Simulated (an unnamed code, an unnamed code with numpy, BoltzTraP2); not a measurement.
# KCuCl2 (invented, CuAu-ordered zincblende type): band edges, effective masses and transport, part 4 of 4

Aim: where do the bands of KCuCl2 (invented, CuAu-ordered zincblende type) have their extrema, how heavy are electrons and holes, and what Seebeck coefficient follows?

unnamed code; DFT PBEsol, scalar-relativistic, plane waves, PAW.

So far, hole density-of-states mass at 300 K (m_e): step 10 (transport from the interpolated bands) 16.6.

## 11. The same bands in BoltzTraP2

BoltzTraP2 reads the same dense bands, as an independent check.

This step: DFT PBEsol, scalar-relativistic, plane waves, PAW; rigid bands, constant relaxation time (BoltzTraP2 26.3.1).

On the command line:

```bash
btp2 -vv -n 2 interpolate -m 5 -e -0.1 -E 0.1 boltztrap.boltztrap
btp2 -vv -n 2 integrate interpolation.bt2 200:900:200
```

Numbers of over 12 decimals in the logs are rounded to 6 here.

Output:

```text
[... loader messages cut ...]
INFO    │ successfully loaded a VASP calculation
INFO    │ Fermi energy: 0.183649
INFO    │ Number of independent second-order linear response tensors: 2
INFO    │ Nvalence (before BANDANA) = 42.0
INFO    │ BANDANA output
INFO    │ 16 0.116924 0.124533 True
INFO    │ 17 0.118054 0.130095 True
INFO    │ 18 0.118054 0.154867 True
INFO    │ 19 0.137023 0.155167 True
INFO    │ 20 0.140736 0.159740 True
INFO    │ 21 0.207553 0.322543 True
INFO    │ 22 0.267208 0.345378 True
INFO    │ Nvalence (after BANDANA chops off low and high lying bands) = 10.0
INFO    │ there are 216 irreducible k points in the input
INFO    │ 1080 irreducible k points have been requested
INFO    │ 16 unique rotations
INFO    │ 17280 total k points in the sphere
INFO    │ 1307 irreducible k points have been generated
INFO    │ the interpolation took 0.191 s
INFO    │ about to save the results to <dir>
INFO    │ saving the results took 0.0693 s
INFO    │ successfully loaded a BT2 calculation
INFO    │ Fermi energy: 0.183649
INFO    │ sucessfully loaded interpolation.bt2
INFO    │ rebuilding the bands took 0.377 s
INFO    │ computing the DOS took 0.132 s
INFO    │ smoothing the DOS took 0.000726 s
INFO    │ Temperatures: [200. 400. 600. 800.]
INFO    │ Fermi level from DFT: 0.183649
INFO    │ Refined Fermi level: 0.183893
INFO    │ Intrinsic chemical potential for each T: [0.18389264 0.18389264 0.18389264 0.18389264]
INFO    │ Chemical potentials: [0.14021115 0.14052768 0.14084422 0.14116075 0.14147728 0.14179381
INFO    │  ...
INFO    │ computing the FD moments took 0.22 s
INFO    │ trace output file: interpolation.trace
INFO    │ conductivity/seebeck output file: interpolation.condtens
INFO    │ Hall coefficient output file: interpolation.halltens
INFO    │ JSON output file: interpolation.btj
```

It took 5.8 s on 2 threads of Intel Xeon Platinum 8488C (Sapphire Rapids), shared host; peak memory 0.65 GiB; 6.2 s of CPU time.

Resolved: 1.6 or more steps of the interpolation mesh to the thermal or Fermi wavevector, and some 400 points in the thermal shell; interpolated between the rows of .condtens and .halltens to the stated doping; y agrees with x. Transport, by row, the first 40 of 48 rows:

| T (K) | doping (cm^-3, + holes) | mu - E_VBM (eV) | S x (uV/K) | S z (uV/K) | sigma/tau x (1/(Ω m s)) | sigma/tau z (1/(Ω m s)) | kappa_e/tau x (W/(m K s)) | kappa_e/tau z (W/(m K s)) | R_H xyz, B along z (cm³/C) | resolved by the mesh |
| --- | --- | --- | --- | --- | --- | --- | --- | --- | --- | --- |
| 200 | -1.00e21 | 2.017 | -7.9 | -25 | 4.72e19 | 4.32e19 | 2.31e14 | 2.13e14 | -0.00599 | no |
| 200 | -3.00e20 | 1.651 | -31.3 | -11 | 1.82e19 | 1.70e19 | 7.79e13 | 7.47e13 | -0.0197 | no |
| 200 | -1.00e20 | 1.474 | -34.2 | -42.5 | 6.33e18 | 5.57e18 | 3.02e13 | 2.69e13 | -0.0625 | no |
| 200 | -3.00e19 | 1.376 | -82.3 | -80.8 | 2.06e18 | 1.79e18 | 8.87e12 | 8.41e12 | -0.204 | no |
| 200 | -1.00e19 | 1.327 | -145.6 | -143.5 | 6.41e17 | 6.02e17 | 3.03e12 | 2.62e12 | -0.673 | no |
| 200 | -1.00e18 | 1.273 | -320.8 | -309.7 | 7.01e16 | 6.74e16 | 2.50e11 | 2.61e11 | -6.24 | no |
| 200 | 1.00e18 | 0.1193 | 764.5 | 735.4 | 7.17e15 | 3.18e14 | 1.72e10 | 5.79e8 | 3.12 | yes |
| 200 | 1.00e19 | 0.0796 | 566.2 | 537.1 | 7.16e16 | 3.18e15 | 1.73e11 | 5.79e9 | 0.311 | yes |
| 200 | 3.00e19 | 0.0605 | 471.6 | 442.6 | 2.14e17 | 9.48e15 | 5.19e11 | 1.73e10 | 0.103 | yes |
| 200 | 1.00e20 | 0.0394 | 368.1 | 339.3 | 7.09e17 | 3.11e16 | 1.74e12 | 5.74e10 | 0.03 | yes |
| 200 | 3.00e20 | 0.0192 | 274 | 245.8 | 2.08e18 | 8.89e16 | 5.24e12 | 1.69e11 | 0.00918 | yes |
| 200 | 1.00e21 | -0.006 | 172.4 | 145 | 6.44e18 | 2.56e17 | 1.79e13 | 5.30e11 | 0.0018 | yes |
| 400 | -1.00e21 | 2.014 | -18.9 | -21.1 | 4.73e19 | 4.35e19 | 4.63e14 | 4.23e14 | -0.0061 | yes |
| 400 | -3.00e20 | 1.648 | -39.6 | -38.6 | 1.73e19 | 1.61e19 | 1.59e14 | 1.48e14 | -0.0206 | no |
| 400 | -1.00e20 | 1.469 | -75.1 | -78.4 | 6.30e18 | 5.64e18 | 5.69e13 | 5.13e13 | -0.0624 | no |
| 400 | -3.00e19 | 1.363 | -146.8 | -145.7 | 2.00e18 | 1.78e18 | 1.59e13 | 1.46e13 | -0.207 | no |
| 400 | -1.00e19 | 1.304 | -227.7 | -224.4 | 6.65e17 | 6.02e17 | 5.21e12 | 4.79e12 | -0.633 | no |
| 400 | -1.00e18 | 1.214 | -417.5 | -412.7 | 6.70e16 | 6.15e16 | 5.13e11 | 4.77e11 | -6.34 | no |
| 400 | 1.00e18 | 0.268 | 828.1 | 780.2 | 5.61e15 | 1.86e14 | 3.06e10 | 4.42e8 | 0.0431 | yes |
| 400 | 1.00e19 | 0.1886 | 629.8 | 581.8 | 5.61e16 | 1.86e15 | 3.09e11 | 4.46e9 | 0.00351 | yes |
| 400 | 3.00e19 | 0.1506 | 535.2 | 487.1 | 1.68e17 | 5.56e15 | 9.29e11 | 1.34e10 | 5.70e-4 | yes |
| 400 | 1.00e20 | 0.1086 | 431.6 | 383.2 | 5.58e17 | 1.84e16 | 3.11e12 | 4.46e10 | -4.57e-4 | yes |
| 400 | 3.00e20 | 0.0695 | 337.3 | 287.9 | 1.66e18 | 5.37e16 | 9.39e12 | 1.33e11 | -7.55e-4 | yes |
| 400 | 1.00e21 | 0.0235 | 234.8 | 181.8 | 5.35e18 | 1.64e17 | 3.21e13 | 4.39e11 | -8.55e-4 | yes |
| 600 | -1.00e21 | 2.011 | -29.4 | -28.3 | 4.72e19 | 4.34e19 | 6.80e14 | 6.30e14 | -0.00611 | yes |
| 600 | -3.00e20 | 1.643 | -57.8 | -59.6 | 1.70e19 | 1.58e19 | 2.33e14 | 2.16e14 | -0.0207 | yes |
| 600 | -1.00e20 | 1.459 | -108.8 | -111.5 | 6.22e18 | 5.61e18 | 7.86e13 | 7.18e13 | -0.0622 | no |
| 600 | -3.00e19 | 1.342 | -190.5 | -191 | 1.95e18 | 1.75e18 | 2.25e13 | 2.08e13 | -0.207 | yes |
| 600 | -1.00e19 | 1.268 | -277.5 | -276.7 | 6.55e17 | 5.90e17 | 7.35e12 | 6.82e12 | -0.626 | yes |
| 600 | -1.00e18 | 1.141 | -471.9 | -470.2 | 6.58e16 | 5.95e16 | 7.29e11 | 6.79e11 | -6.28 | yes |
| 600 | 1.00e18 | 0.4243 | 868.3 | 805.4 | 5.15e15 | 1.31e14 | 4.53e10 | 6.47e8 | -1.02 | yes |
| 600 | 1.00e19 | 0.3052 | 670 | 607.5 | 5.15e16 | 1.31e15 | 4.55e11 | 5.94e9 | -0.103 | yes |
| 600 | 3.00e19 | 0.2482 | 575.4 | 512.8 | 1.54e17 | 3.92e15 | 1.37e12 | 1.78e10 | -0.0345 | yes |
| 600 | 1.00e20 | 0.1855 | 471.7 | 408.9 | 5.14e17 | 1.30e16 | 4.56e12 | 5.96e10 | -0.0106 | yes |
| 600 | 3.00e20 | 0.1274 | 377.4 | 313.7 | 1.53e18 | 3.82e16 | 1.38e13 | 1.80e11 | -0.00382 | yes |
| 600 | 1.00e21 | 0.0603 | 274.7 | 208.3 | 5.03e18 | 1.18e17 | 4.67e13 | 6.16e11 | -0.00141 | yes |
| 800 | -1.00e21 | 2.006 | -39.3 | -37.8 | 4.70e19 | 4.33e19 | 8.87e14 | 8.26e14 | -0.00612 | yes |
| 800 | -3.00e20 | 1.636 | -76.3 | -78.3 | 1.68e19 | 1.56e19 | 2.98e14 | 2.75e14 | -0.0208 | yes |
| 800 | -1.00e20 | 1.445 | -136.7 | -139.5 | 6.11e18 | 5.55e18 | 9.86e13 | 9.06e13 | -0.0623 | no |
| 800 | -3.00e19 | 1.314 | -224.5 | -226.2 | 1.90e18 | 1.71e18 | 2.87e13 | 2.65e13 | -0.208 | yes |

Where its mesh resolves the carriers it lies within 2 µV/K of the own sums, in the mean over directions.

## 12. Transport again, with the gap or the interpolation changed

Another number of star functions tests whether the interpolation has settled.

This step: DFT PBEsol, scalar-relativistic, plane waves, PAW (unnamed code with numpy post-processing).

Mean of the diagonal. Seebeck coefficient against n-type doping:

| n-type doping (cm^-3) | 300 K (μV/K) | 600 K (μV/K) | 900 K (μV/K) |
| --- | --- | --- | --- |
| 1.0e17 | -576 | -668 | -642 |
| 1.0e18 | -379 | -470 | -524 |
| 3.0e18 | -286 | -377 | -431 |
| 1.0e19 | -190 | -276 | -329 |
| 3.0e19 | -115 | -190 | -239 |
| 1.0e20 | -58.8 | -110 | -150 |
| 3.0e20 | -30.1 | -59.1 | -86.2 |
| 1.0e21 | -13.8 | -28.7 | -43.3 |

Mean of the diagonal. Seebeck coefficient against p-type doping:

| p-type doping (cm^-3) | 300 K (μV/K) | 600 K (μV/K) | 900 K (μV/K) |
| --- | --- | --- | --- |
| 1.0e17 | 987 | 1010 | -558 |
| 1.0e18 | 789 | 847 | 222 |
| 3.0e18 | 694 | 753 | 515 |
| 1.0e19 | 591 | 649 | 646 |
| 3.0e19 | 496 | 554 | 586 |
| 1.0e20 | 392 | 451 | 486 |
| 3.0e20 | 298 | 356 | 392 |
| 1.0e21 | 194 | 252 | 289 |

The hot, lightly doped rows show conduction by both carriers. Its onset is set by the gap, which a semilocal level does not get right.

Settings: bands on 14×14×10 points, 591 star functions (2 a point), sums on 60×60×42; no shift of the gap.

For p-type 1e18 cm⁻³ at 900 K the Seebeck coefficient goes from 222 to 222 µV/K.

## 13. What came out

```
gap                                                      : 1.294 eV, indirect
valence-band maximum                                     : Γ–M at 0.20
conduction-band minimum                                  : Γ
electron masses (mₑ)                                     : 0.39, 0.39, 0.437
hole masses (mₑ)                                         : 2.04, 3, 11.3
hole valleys                                             : 4
Seebeck coefficient at 300 K, n-type 1e19 cm⁻³ (x, y, z) : -191, -191, -190 µV/K
Seebeck coefficient at 300 K, p-type 1e19 cm⁻³ (x, y, z) : 603, 603, 565 µV/K
```

KCuCl2 (invented, CuAu-ordered zincblende type) has an indirect gap of 1.29 eV at this level, from Γ–M at 0.20 to Γ, with conductivity masses of 0.40 mₑ (from the curvature) for electrons and 3.3 mₑ for holes. The conduction valley is nearly isotropic. At 1e20 cm⁻³ and 300 K the power factor over τ is larger for holes, by a factor of 3.2; equal relaxation times are assumed, which favours heavy bands. At low doping and high temperature, carriers excited across this gap cut the Seebeck coefficient and raise the Lorenz number. BoltzTraP2 and the finer own interpolation differ by 0 µV/K in the median over 11 shared points, 1 at most. Between 1e17 and 1e18 cm⁻³ the Seebeck coefficient of holes falls by 198 µV/K, the (k/e) ln 10 = 198 µV/K a decade of a non-degenerate gas. At 300 K and 1e18 cm⁻³ the holes give a Lorenz number of 1.25e-8 V²/K², against 1.86e-8 for one parabolic band: bands that are flat along one direction or narrow against kT pull it down (1.49e-8 in two dimensions). Holes this heavy tend to trap themselves as small polarons, for which band transport fails. Semilocal functionals usually give gaps that are too small, and light masses that are too light along with them. The structure was built on a prototype and is not known to exist; its stability against other structures was not tested.

[Launcher and loader lines and one remark on files are left out of these logs.]

[Logs are printed without paths, hosts, clocks, repeated set-up lines and the standing remarks that a program may print on its own settings, such as how far it seeks lower states.]

[Hosts, paths, dates, database ids (printed as entryN), source tags and the programs' standing remarks are cut or masked in the printed files.]
